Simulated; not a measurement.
# Scatterers in a linear Cu chain

Wanted: T(E), conductance and thermopower of the chain with each of a few defects.

Program: an electronic-structure code. Level of theory: DFT LDA, plane waves, PAW; relaxation of a chain's period, in the first sound run; inputs show where later runs differ. Results are calculated unless marked as measured.

**1. Set-up**

The cell holds 1 atom: 1 Cu. Cell: a = 7.500 Å, b = 7.500 Å, c = 2.455 Å, α = 90.0°, β = 90.0°, γ = 90.0°. Vacuum lies along a and b. The structure's axis is c.

**2. Relaxing the period**

Band widths follow the bond lengths, so the chain is relaxed first. The atoms and the third cell vector are free; the box across stays fixed as vacuum. Moments are seeded so that a magnetic state can form if it lies lower. A Fermi-Dirac smearing is set since the result may be a metal. The pressure printed is a third of the stress's trace over the whole box, vacuum included; only the stress along the axis is relaxed.

Input file input.yaml:

```yaml
crystal:
  lattice:
    - [7.5, 0.0, 0.0]
    - [0.0, 7.5, 0.0]
    - [0.0, 0.0, 2.4552]
  atoms:
    - { symbol: Cu, position: [0.5, 0.5, 0.0], spin: 0.5 }
magnetization:
  spin_polarized: true
kpoints:
  mp_grid: { grid: [1, 1, 33] }
scf:
  occupations: { method: fermi_dirac, width: 0.05 }
hamiltonian:
  xc: lda
relax:
  cell: { fix: [a, b, alpha, beta, gamma] }
  max_steps: 60
```

Started as:

```console
$ dft run input.yaml --threads 4 --pin off --max-ram 8192MiB --backend cpu --events-out ev --progress --plain --runs-dir out
```

Numbers of over 12 decimals in the logs are rounded to 6 here.

Log:

```text
Engine: dft, x86_64-unknown-linux-gnu
Pseudopotentials: kind: paw
Pseudopotential: Cu, paw, valence charge 19, recommended cutoff 420 eV (normal), Cu.paw
Functional definition: SPW92
  exchange = slater_x
  correlation = pw_c
Crystal: 1 atoms, lattice volume = 138.105 Å³
Basis set: ecut = 420 eV, 2681 PW (Γ)
Bands: 14, of which v1, the nominal top of the filled ones, is band 10 counted from 1 (9 counted from 0)
Symmetry: 16 space group operations
Space group: P4/mmm (ITA 123), of the structure as read, at distance tolerance 5.2e-5 Å
Magnetic group: BNS 123.339 (UNI 999), of the structure as read, at distance tolerance 5.2e-5 Å
k-points: 17 of 33
Non-local potential: Cu, projectors of the file, l = 0: 3, l = 1: 2, l = 2: 3, l = 3: 1
PAW form: soft (Blöchl's): semilocal exchange-correlation on the pseudo side does not see the compensation charge
PAW frozen core: Cu, regenerated for the run's functional, and the local potential with it (the file was generated under x = pbe(κ = 0.804, μ = 0.219515), c = pbe(β = 0.066725))
PAW one-centre angular grid: Cu, 590 points (default); XC on 64 Gauss nodes
Initial density: superposition of atomic densities (neutral atoms: chi_scale 0, normalization atom)
Starting moments: Σ|m| = 0.5 μB on 1 of 1 site
Initial wavefunctions: pseudopotential atomic-orbital guess
Functional: x = slater, c = lda
SCF iter   1: F=—  HF=-6553.202377 eV  |F-HF|=—  |Δ(HF+E_count)|=         —  Δρ=3.08e-2 (↑3.08e-2 ↓2.16e-2)  dr2=2.26e0  dr2_m=4.34e-2  M=0.345 μB ∫|m|=0.356 μB  β_m=0.30  ethr=3.10e-3  ⟨swp⟩=4.9  Hψ=2693  notcnv=0
preconditioner: auto → LDOS  [metal: Δε(μ)=0.044 eV  Ē_g=6.045 eV  σ=0.050 eV  W_gap=0.22  n_scr=20 (ndim 8)  ℏωp=10.5 eV  f_vac=0.741  D(μ)=2.74/eV (n_scr^D=20)]
spin=Collinear: LDOS preconditioning applied to the charge; magnetization (m = ρ↑ − ρ↓) channel mixes plain (no charge-response kernel on spin).
SCF iter   2: F=—  HF=-6552.961695 eV  |F-HF|=—  |Δ(HF+E_count)|=   2.41e-1  Δρ=1.77e-2 (↑1.77e-2 ↓5.25e-3)  dr2=2.25e-1  dr2_m=1.46e-1  M=0.170 μB ∫|m|=0.194 μB  β_m=0.30  ethr=3.10e-3  ⟨swp⟩=2.0  Hψ=1063  notcnv=0  defer=6
SCF iter   3: F=—  HF=-6552.954043 eV  |F-HF|=—  |Δ(HF+E_count)|=   7.65e-3  Δρ=1.32e-2 (↑1.32e-2 ↓4.85e-3)  dr2=1.06e-1  dr2_m=9.56e-2  M=0.149 μB ∫|m|=0.168 μB  β_m=0.30  ethr=1.19e-3  ⟨swp⟩=1.0  Hψ=470  notcnv=0  defer=6
SCF iter   4: F=—  HF=-6552.951182 eV  |F-HF|=—  |Δ(HF+E_count)|=   2.86e-3  Δρ=8.58e-3 (↑8.40e-3 ↓8.58e-3)  dr2=8.01e-3  dr2_m=8.97e-2  M=0.108 μB ∫|m|=0.115 μB  β_m=0.30  ethr=5.56e-4  ⟨swp⟩=1.4  Hψ=505  notcnv=0  defer=6
SCF iter   5: F=—  HF=-6552.963327 eV  |F-HF|=—  |Δ(HF+E_count)|=   1.21e-2  Δρ=7.90e-3 (↑6.48e-3 ↓7.90e-3)  dr2=1.94e-3  dr2_m=6.53e-2  M=0.079 μB ∫|m|=0.087 μB  β_m=0.30  ethr=4.22e-5  ⟨swp⟩=2.4  Hψ=794  notcnv=0  defer=6
SCF iter   6: F=—  HF=-6552.966914 eV  |F-HF|=—  |Δ(HF+E_count)|=   3.59e-3  Δρ=6.33e-3 (↑4.85e-3 ↓6.33e-3)  dr2=2.16e-3  dr2_m=3.95e-2  M=0.067 μB ∫|m|=0.076 μB  β_m=0.30  ethr=1.02e-5  ⟨swp⟩=1.8  Hψ=504  notcnv=0  defer=6
SCF iter   7: F=—  HF=-6552.968888 eV  |F-HF|=—  |Δ(HF+E_count)|=   1.97e-3  Δρ=4.26e-3 (↑4.26e-3 ↓3.32e-3)  dr2=8.55e-4  dr2_m=1.82e-2  M=0.073 μB ∫|m|=0.078 μB  β_m=0.30  ethr=1.02e-5  ⟨swp⟩=2.1  Hψ=719  notcnv=0  defer=6
SCF iter   8: F=—  HF=-6552.969859 eV  |F-HF|=—  |Δ(HF+E_count)|=   9.72e-4  Δρ=3.60e-3 (↑3.06e-3 ↓3.60e-3)  dr2=2.81e-4  dr2_m=1.40e-2  M=0.058 μB ∫|m|=0.064 μB  β_m=0.30  ethr=4.50e-6  ⟨swp⟩=1.5  Hψ=585  notcnv=0  defer=6
SCF iter   9: F=—  HF=-6552.970586 eV  |F-HF|=—  |Δ(HF+E_count)|=   7.27e-4  Δρ=2.88e-3 (↑2.40e-3 ↓2.88e-3)  dr2=2.22e-4  dr2_m=8.79e-3  M=0.052 μB ∫|m|=0.057 μB  β_m=0.30  ethr=1.48e-6  ⟨swp⟩=1.6  Hψ=556  notcnv=0  defer=6
Mixer restart at iter 9: flushing history
spin-set hold released at iteration 9 (site moments contracting): the magnetisation degrees of freedom join the quasi-Newton model from the next iteration; the mixer history was flushed
SCF iter  10: F=—  HF=-6552.971044 eV  |F-HF|=—  |Δ(HF+E_count)|=   4.58e-4  Δρ=2.27e-3 (↑1.95e-3 ↓2.27e-3)  dr2=1.19e-4  dr2_m=5.63e-3  M=0.047 μB ∫|m|=0.052 μB  β_m=0.54  ethr=1.17e-6  ⟨swp⟩=1.6  Hψ=561  notcnv=0  defer=6
SCF iter  11: F=—  HF=-6552.971979 eV  |F-HF|=—  |Δ(HF+E_count)|=   9.35e-4  Δρ=1.02e-3 (↑4.55e-4 ↓1.02e-3)  dr2=2.90e-4  dr2_m=6.80e-4  M=0.022 μB ∫|m|=0.025 μB  β_m=0.53  ethr=6.28e-7  ⟨swp⟩=2.0  Hψ=710  notcnv=0  defer=6
SCF iter  12: F=—  HF=-6552.972052 eV  |F-HF|=—  |Δ(HF+E_count)|=   7.32e-5  Δρ=3.74e-4 (↑3.74e-4 ↓2.63e-4)  dr2=1.03e-5  dr2_m=1.27e-4  M=0.013 μB ∫|m|=0.015 μB  β_m=0.76  ethr=6.28e-7  ⟨swp⟩=2.2  Hψ=725  notcnv=0  defer=6
SCF iter  13: F=—  HF=-6552.972106 eV  |F-HF|=—  |Δ(HF+E_count)|=   5.36e-5  Δρ=1.92e-4 (↑1.92e-4 ↓6.26e-5)  dr2=1.51e-5  dr2_m=2.00e-5  M=0.006 μB ∫|m|=0.006 μB  β_m=0.88  ethr=5.42e-8  ⟨swp⟩=2.0  Hψ=725  notcnv=0  defer=6
SCF iter  14: F=—  HF=-6552.972119 eV  |F-HF|=—  |Δ(HF+E_count)|=   1.31e-5  Δρ=1.02e-4 (↑1.02e-4 ↓7.53e-5)  dr2=2.75e-5  dr2_m=2.36e-7  M=0.001 μB ∫|m|=0.001 μB  β_m=0.72  ethr=5.42e-8  ⟨swp⟩=2.1  Hψ=613  notcnv=0  defer=6
SCF iter  15: F=—  HF=-6552.972115 eV  |F-HF|=—  |Δ(HF+E_count)|=   3.75e-6  Δρ=1.95e-5 (↑1.95e-5 ↓1.04e-5)  dr2=1.16e-7  dr2_m=2.79e-7  M=0.001 μB ∫|m|=0.001 μB  β_m=0.81  ethr=5.42e-8  ⟨swp⟩=2.0  Hψ=644  notcnv=0  defer=6
SCF iter  16: F=—  HF=-6552.972115 eV  |F-HF|=—  |Δ(HF+E_count)|=   1.31e-7  Δρ=2.37e-6 (↑2.37e-6 ↓2.15e-6)  dr2=6.63e-10  dr2_m=6.33e-9  M=0.000 μB ∫|m|=0.000 μB  β_m=0.90  ethr=5.26e-10  ⟨swp⟩=3.5  Hψ=1324  notcnv=0
SCF iter  17: F=—  HF=-6552.972115 eV  |F-HF|=—  |Δ(HF+E_count)|=   3.86e-9  Δρ=3.34e-7 (↑3.34e-7 ↓5.67e-8)  dr2=1.27e-10  dr2_m=2.90e-11  M=-0.000 μB ∫|m|=0.000 μB  β_m=0.86  ethr=3.49e-12  ⟨swp⟩=3.0  Hψ=1125  notcnv=0
SCF iter  18: F=-6552.972115 eV  HF=-6552.972115 eV  |F-HF|=9.09e-13  |Δ(HF+E_count)|=  9.09e-13  Δρ=5.62e-8 (↑5.62e-8 ↓8.24e-9)  dr2=2.15e-12  dr2_m=1.23e-12  M=-0.000 μB ∫|m|=0.000 μB  ethr=1.00e-12  ⟨swp⟩=2.0  Hψ=881  notcnv=0
WARN: the starting moments were not kept: the SCF closed with an absolute magnetisation of 1.3e-6 μB, where they sum to 0.5 μB in size (1 site). That is at most 0.1 of that sum. Measured as dr2_m measures the in/out step, that magnetisation stands 4.0e-12 eV from none, at or under the dr2_threshold of 1.0e-7 eV: it is no larger than a step whose dr2_m would equal this threshold. The system may hold no moment; this SC [...]
SCF 1 converged in 18 iterations: F = -6552.972115 eV  dr2 = 2.15e-12
[...]
iter 10 did not close the SCF: its close was put off for a magnetic moment that had not settled (scf_convergence_deferred on its scf_iter line)
SCF iter  10: F=-6553.117302 eV  HF=-6553.117302 eV  |F-HF|=2.31e-9  |Δ(HF+E_count)|=   2.02e-8  Δρ=1.84e-6 (↑1.03e-6 ↓1.84e-6)  dr2=9.05e-9  dr2_m=4.45e-10  M=0.000 μB ∫|m|=0.000 μB  β_m=0.94  ethr=1.98e-10  ⟨swp⟩=3.9  Hψ=1364  notcnv=0
iter 11 did not close the SCF: its close was put off for a magnetic moment that had not settled (scf_convergence_deferred on its scf_iter line)
SCF iter  11: F=-6553.117302 eV  HF=-6553.117302 eV  |F-HF|=1.83e-10  |Δ(HF+E_count)|=   2.38e-9  Δρ=5.39e-7 (↑5.39e-7 ↓1.13e-7)  dr2=6.66e-10  dr2_m=7.66e-11  M=0.000 μB ∫|m|=0.000 μB  β_m=0.97  ethr=4.76e-11  ⟨swp⟩=2.1  Hψ=1504  notcnv=0
SCF iter  12: F=-6553.117302 eV  HF=-6553.117302 eV  |F-HF|=1.82e-12  |Δ(HF+E_count)|=  3.18e-11  Δρ=4.36e-8 (↑3.10e-8 ↓4.36e-8)  dr2=3.41e-12  dr2_m=9.88e-13  M=0.000 μB ∫|m|=0.000 μB  ethr=3.51e-12  ⟨swp⟩=1.7  Hψ=1350  notcnv=0
the starting moments were not kept: the SCF closed with an absolute magnetisation of 3.8e-6 μB, where they sum to 0.5 μB in size (1 site). That is at most 0.1 of that sum. Measured as dr2_m measures the in/out step, that magnetisation stands 3.0e-11 eV from none, at or under the dr2_threshold of 1.0e-7 eV: it is no larger than a step whose dr2_m would equal this threshold.
SCF 3 converged in 12 iterations: F = -6553.117302 eV  dr2 = 3.41e-12
relax step   3: F+E_penalty+E_count = -6553.11730215 eV  Δ(F+E_penalty+E_count) = -6.408e-2 eV  max|allowed force component| = 0.000e0 eV/Å  Δτ_max = 0.0000 Å  P = -0.270 GPa  Ω = 126.417 Å³  energy of the carried Pulay correction = +7.964e-4 eV  fix = [a, b, alpha, beta, gamma]  reactions: a -0.095, b -0.095 GPa  (12 SCF iters, dr2 threshold 1.00e-7 eV, accepted)
[...]
relax step   4: F+E_penalty+E_count = -6553.12031438 eV  Δ(F+E_penalty+E_count) = -3.012e-3 eV  max|allowed force component| = 0.000e0 eV/Å  Δτ_max = 0.0000 Å  P = +0.037 GPa  Ω = 123.848 Å³  energy of the carried Pulay correction = +9.781e-4 eV  fix = [a, b, alpha, beta, gamma]  reactions: a -0.094, b -0.094 GPa  (11 SCF iters, dr2 threshold 1.00e-7 eV, accepted)
[...]
relax step   5: F+E_penalty+E_count = -6553.12097951 eV  Δ(F+E_penalty+E_count) = -6.651e-4 eV  max|allowed force component| = 0.000e0 eV/Å  Δτ_max = 0.0000 Å  P = -0.058 GPa  Ω = 124.583 Å³  energy of the carried Pulay correction = +9.259e-4 eV  fix = [a, b, alpha, beta, gamma]  reactions: a -0.094, b -0.094 GPa  (10 SCF iters, dr2 threshold 1.00e-7 eV, accepted)
Initial wavefunctions: pseudopotential atomic-orbital guess (no wavefunctions were taken with the density)
iter 1 solved again at ethr=2.82e-7 eV; its pass at ethr=3.10e-3 eV (dr2=5.35e-5 eV) is discarded
SCF iter   1: F=—  HF=-6553.120207 eV  |F-HF|=—  |Δ(HF+E_count)|=         —  Δρ=4.65e-5 (↑4.65e-5 ↓4.65e-5)  dr2=1.30e-6  dr2_m=4.53e-12  M=0.000 μB ∫|m|=0.000 μB  β_m=0.30  ethr=2.82e-7  ⟨swp⟩=3.1  Hψ=3946  notcnv=0
preconditioner: auto → LDOS  [metal: Δε(μ)=0.109 eV  Ē_g=7.430 eV  σ=0.050 eV  W_gap=0.49  n_scr=20 (ndim 8)  ℏωp=11.0 eV  f_vac=0.757  D(μ)=1.75/eV (n_scr^D=8)]
spin=Collinear: LDOS preconditioning applied to the charge; magnetization (m = ρ↑ − ρ↓) channel mixes plain (no charge-response kernel on spin).
SCF iter   2: F=—  HF=-6553.120210 eV  |F-HF|=—  |Δ(HF+E_count)|=   3.34e-6  Δρ=4.37e-5 (↑4.37e-5 ↓4.37e-5)  dr2=4.72e-6  dr2_m=3.79e-12  M=0.000 μB ∫|m|=0.000 μB  β_m=0.30  ethr=6.86e-9  ⟨swp⟩=2.2  Hψ=732  notcnv=0
SCF iter   3: F=—  HF=-6553.120210 eV  |F-HF|=—  |Δ(HF+E_count)|=   5.07e-8  Δρ=2.94e-5 (↑2.94e-5 ↓2.94e-5)  dr2=2.08e-6  dr2_m=3.45e-12  M=0.000 μB ∫|m|=0.000 μB  β_m=0.63  ethr=6.86e-9  ⟨swp⟩=1.0  Hψ=476  notcnv=0
SCF iter   4: F=—  HF=-6553.120210 eV  |F-HF|=—  |Δ(HF+E_count)|=   1.08e-8  Δρ=9.04e-6 (↑9.04e-6 ↓8.95e-6)  dr2=3.52e-7  dr2_m=2.42e-12  M=0.000 μB ∫|m|=0.000 μB  β_m=0.61  ethr=6.86e-9  ⟨swp⟩=1.0  Hψ=476  notcnv=0
SCF iter   5: F=—  HF=-6553.120210 eV  |F-HF|=—  |Δ(HF+E_count)|=   1.87e-8  Δρ=9.79e-7 (↑9.26e-7 ↓9.79e-7)  dr2=1.35e-9  dr2_m=1.85e-12  M=0.000 μB ∫|m|=0.000 μB  β_m=0.77  ethr=1.85e-9  ⟨swp⟩=1.9  Hψ=594  notcnv=0
SCF iter   6: F=—  HF=-6553.120210 eV  |F-HF|=—  |Δ(HF+E_count)|=   1.26e-9  Δρ=4.27e-7 (↑3.63e-7 ↓4.27e-7)  dr2=4.18e-10  dr2_m=1.38e-12  M=0.000 μB ∫|m|=0.000 μB  β_m=0.80  ethr=7.12e-12  ⟨swp⟩=1.3  Hψ=496  notcnv=0
SCF iter   7: F=-6553.120210 eV  HF=-6553.120210 eV  |F-HF|=7.28e-12  |Δ(HF+E_count)|=  1.36e-11  Δρ=3.81e-8 (↑2.36e-8 ↓3.81e-8)  dr2=3.78e-13  dr2_m=9.96e-13  M=0.000 μB ∫|m|=0.000 μB  ethr=1.00e-12  ⟨swp⟩=3.7  Hψ=1919  notcnv=0
the starting moments were not kept: the SCF closed with an absolute magnetisation of 3.2e-6 μB, where they sum to 0.5 μB in size (1 site). That is at most 0.1 of that sum.
SCF 6 converged in 7 iterations: F = -6553.120210 eV  dr2 = 3.78e-13
relax step   6: F+E_penalty+E_count = -6553.12020995 eV  Δ(F+E_penalty+E_count) = +7.696e-4 eV  max|allowed force component| = 0.000e0 eV/Å  Δτ_max = 0.0000 Å  P = -0.059 GPa  Ω = 124.583 Å³  fix = [a, b, alpha, beta, gamma]  reactions: a -0.094, b -0.094 GPa  stress off target by 1.00e-2 GPa on what of the cell is left free  SCF on the basis re-selected at this cell (its energy is not comparable with the rows above)  (7 SCF iters)
basis re-selected at this cell: Δ(F+E_penalty+E_count) = +7.696e-4 eV, ΔP = -0.002 GPa vs the last step (what re-selecting the basis moved, of the pressure what is left beyond the Pulay correction that the steps carried, after the strain that the cell walked since its last selection, with what the two solves' SCF thresholds leave and, on support functions, any second-order correction that the steps lacked; it is no measure of the basis error at this ecutwfc). The dense FFT grid was sized anew with the basis: this SCF ran on 54×54×15 points, the steps before it on 54×54×18, so part of this shift can come from that change (see relax.cell in the input reference). [rest of the remark cut]
SCF converged after 7 iterations
Magnetization: 0.0000 μB (9.5000 up, 9.5000 down)
Absolute magnetization: 0.0000 μB (∫|ρ↑−ρ↓|, with the PAW one-centre terms)
Spin contamination: 0.0000 ħ² per cell (⟨S²⟩ above its minimum at these occupations)
Per-site moments (μB) at R_I (Å): [(3.1082290847122397e-6, 0.913608)]
Free energy (F): -6553.120210 eV
Harris-Foulkes:  -6553.120210 eV  (|F-HF|=7.28e-12)
Internal energy: -6553.104964 eV  (E = F + TS)
E sigma→0 (E₀):  -6553.112587 eV
Entropy (-TS):   -0.015246 eV (-15.246 meV/atom)
Fermi energy:    -3.521204 eV
--- Per-component energies (eV) ---
  E_band       = -705.478443
  E_kinetic    = 300.915330
  E_local      = -9340.917297  (includes V_loc(G=0)·N_el)
  E_nonlocal   = 404.658079
  E_hartree    = 4254.930968
  E_xc         = -85.209408
  E_vxc        = -110.466162  (∫ρ·V_xc dr)
  E_paw        = -1602.732613  (= ΣΔE_a)
  E_vpaw       = -469.530508  (= ΣTr[D̂ρ^β])
  E_aug_tail   = 0.000220  (compensation charges beyond the density's cutoff)
  E_ewald      = -485.199902
  E_core_change = 0.449660  (= ΣΔE_core)
  E_smearing   = -0.015246  (= −TS)
  E_closure    = -0.000000  (closes the sum)
  Σ components = -6553.120210   (vs F -6553.120210, Δ=0.00e0)
--- Forces (eV/Å), atoms counted from 1 ---
  atom   1  Cu     0.00000000     0.00000000     0.00000000
  max |Σ_I F_I| component: 0.00e0 eV/Å
--- Stress (GPa, compression-positive) ---
       -0.093863       0.000000       0.000000
        0.000000      -0.093863       0.000000
        0.000000       0.000000       0.010005
  P = ⅓ Tr σ = -0.0592 GPa (-0.592 kbar)
--- Relaxed structure (5 steps of the walk, 5 accepted, 1 SCFs on fresh bases) ---
  F+E_penalty+E_count = -6553.12020995 eV   max|allowed force component| = 0.000e0 eV/Å   (the final SCF, on the basis selected at the relaxed cell)
  cell:  # Å, volume = 124.5830 Å³
    - [7.5, 0.0, 0.0]
    - [0.0, 7.5, 0.0]
    - [0.0, 0.0, 2.214808]
  atoms:
    - { symbol: Cu, position: [0.5, 0.5, 0.0] }
```

Wall time 3.5 s (4 threads of AMD EPYC 9R45, shared host); peak memory 0.42 GiB; 12 s of CPU time.

The steps of the relaxation:

```csv
step,energy less that of the first step (eV),largest force component (eV/Å),pressure (GPa),volume (Å³)
1,0.0000,0.0000,-1.04,138.10
2,-0.0811,0.0000,-0.81,133.15
3,-0.1452,0.0000,-0.27,126.42
4,-0.1482,0.0000,0.04,123.85
5,-0.1489,0.0000,-0.06,124.58
6*,-0.1481,0.0000,-0.06,124.58
```

Relaxation steps marked * repeat the geometry before them on a plane-wave basis chosen anew for their cell, so energy and pressure can jump there.

```
cell as run  before  after  change
      c (Å)   2.455  2.215  -9.8 %
```

The relaxed structure:

```
Cu
1.0
     7.50000    0.00000    0.00000
     0.00000    7.50000    0.00000
     0.00000    0.00000    2.21481
Cu
1
Direct
  0.50000 0.50000 0.00000
```

This step gave:

- energy at zero smearing: -6553.1126 eV
- cell length along the wire: 2.215 Å

The cell's length comes to 2.215 Å with no moment.

[end of part 1 of 5]

[Logs are printed without paths, hosts, clocks, repeated set-up lines and the standing remarks that a program may print on its own settings, such as how far it seeks lower states.]

[Hosts, paths, dates, database ids (printed as entryN), source tags and the programs' standing remarks are cut or masked in the printed files.]
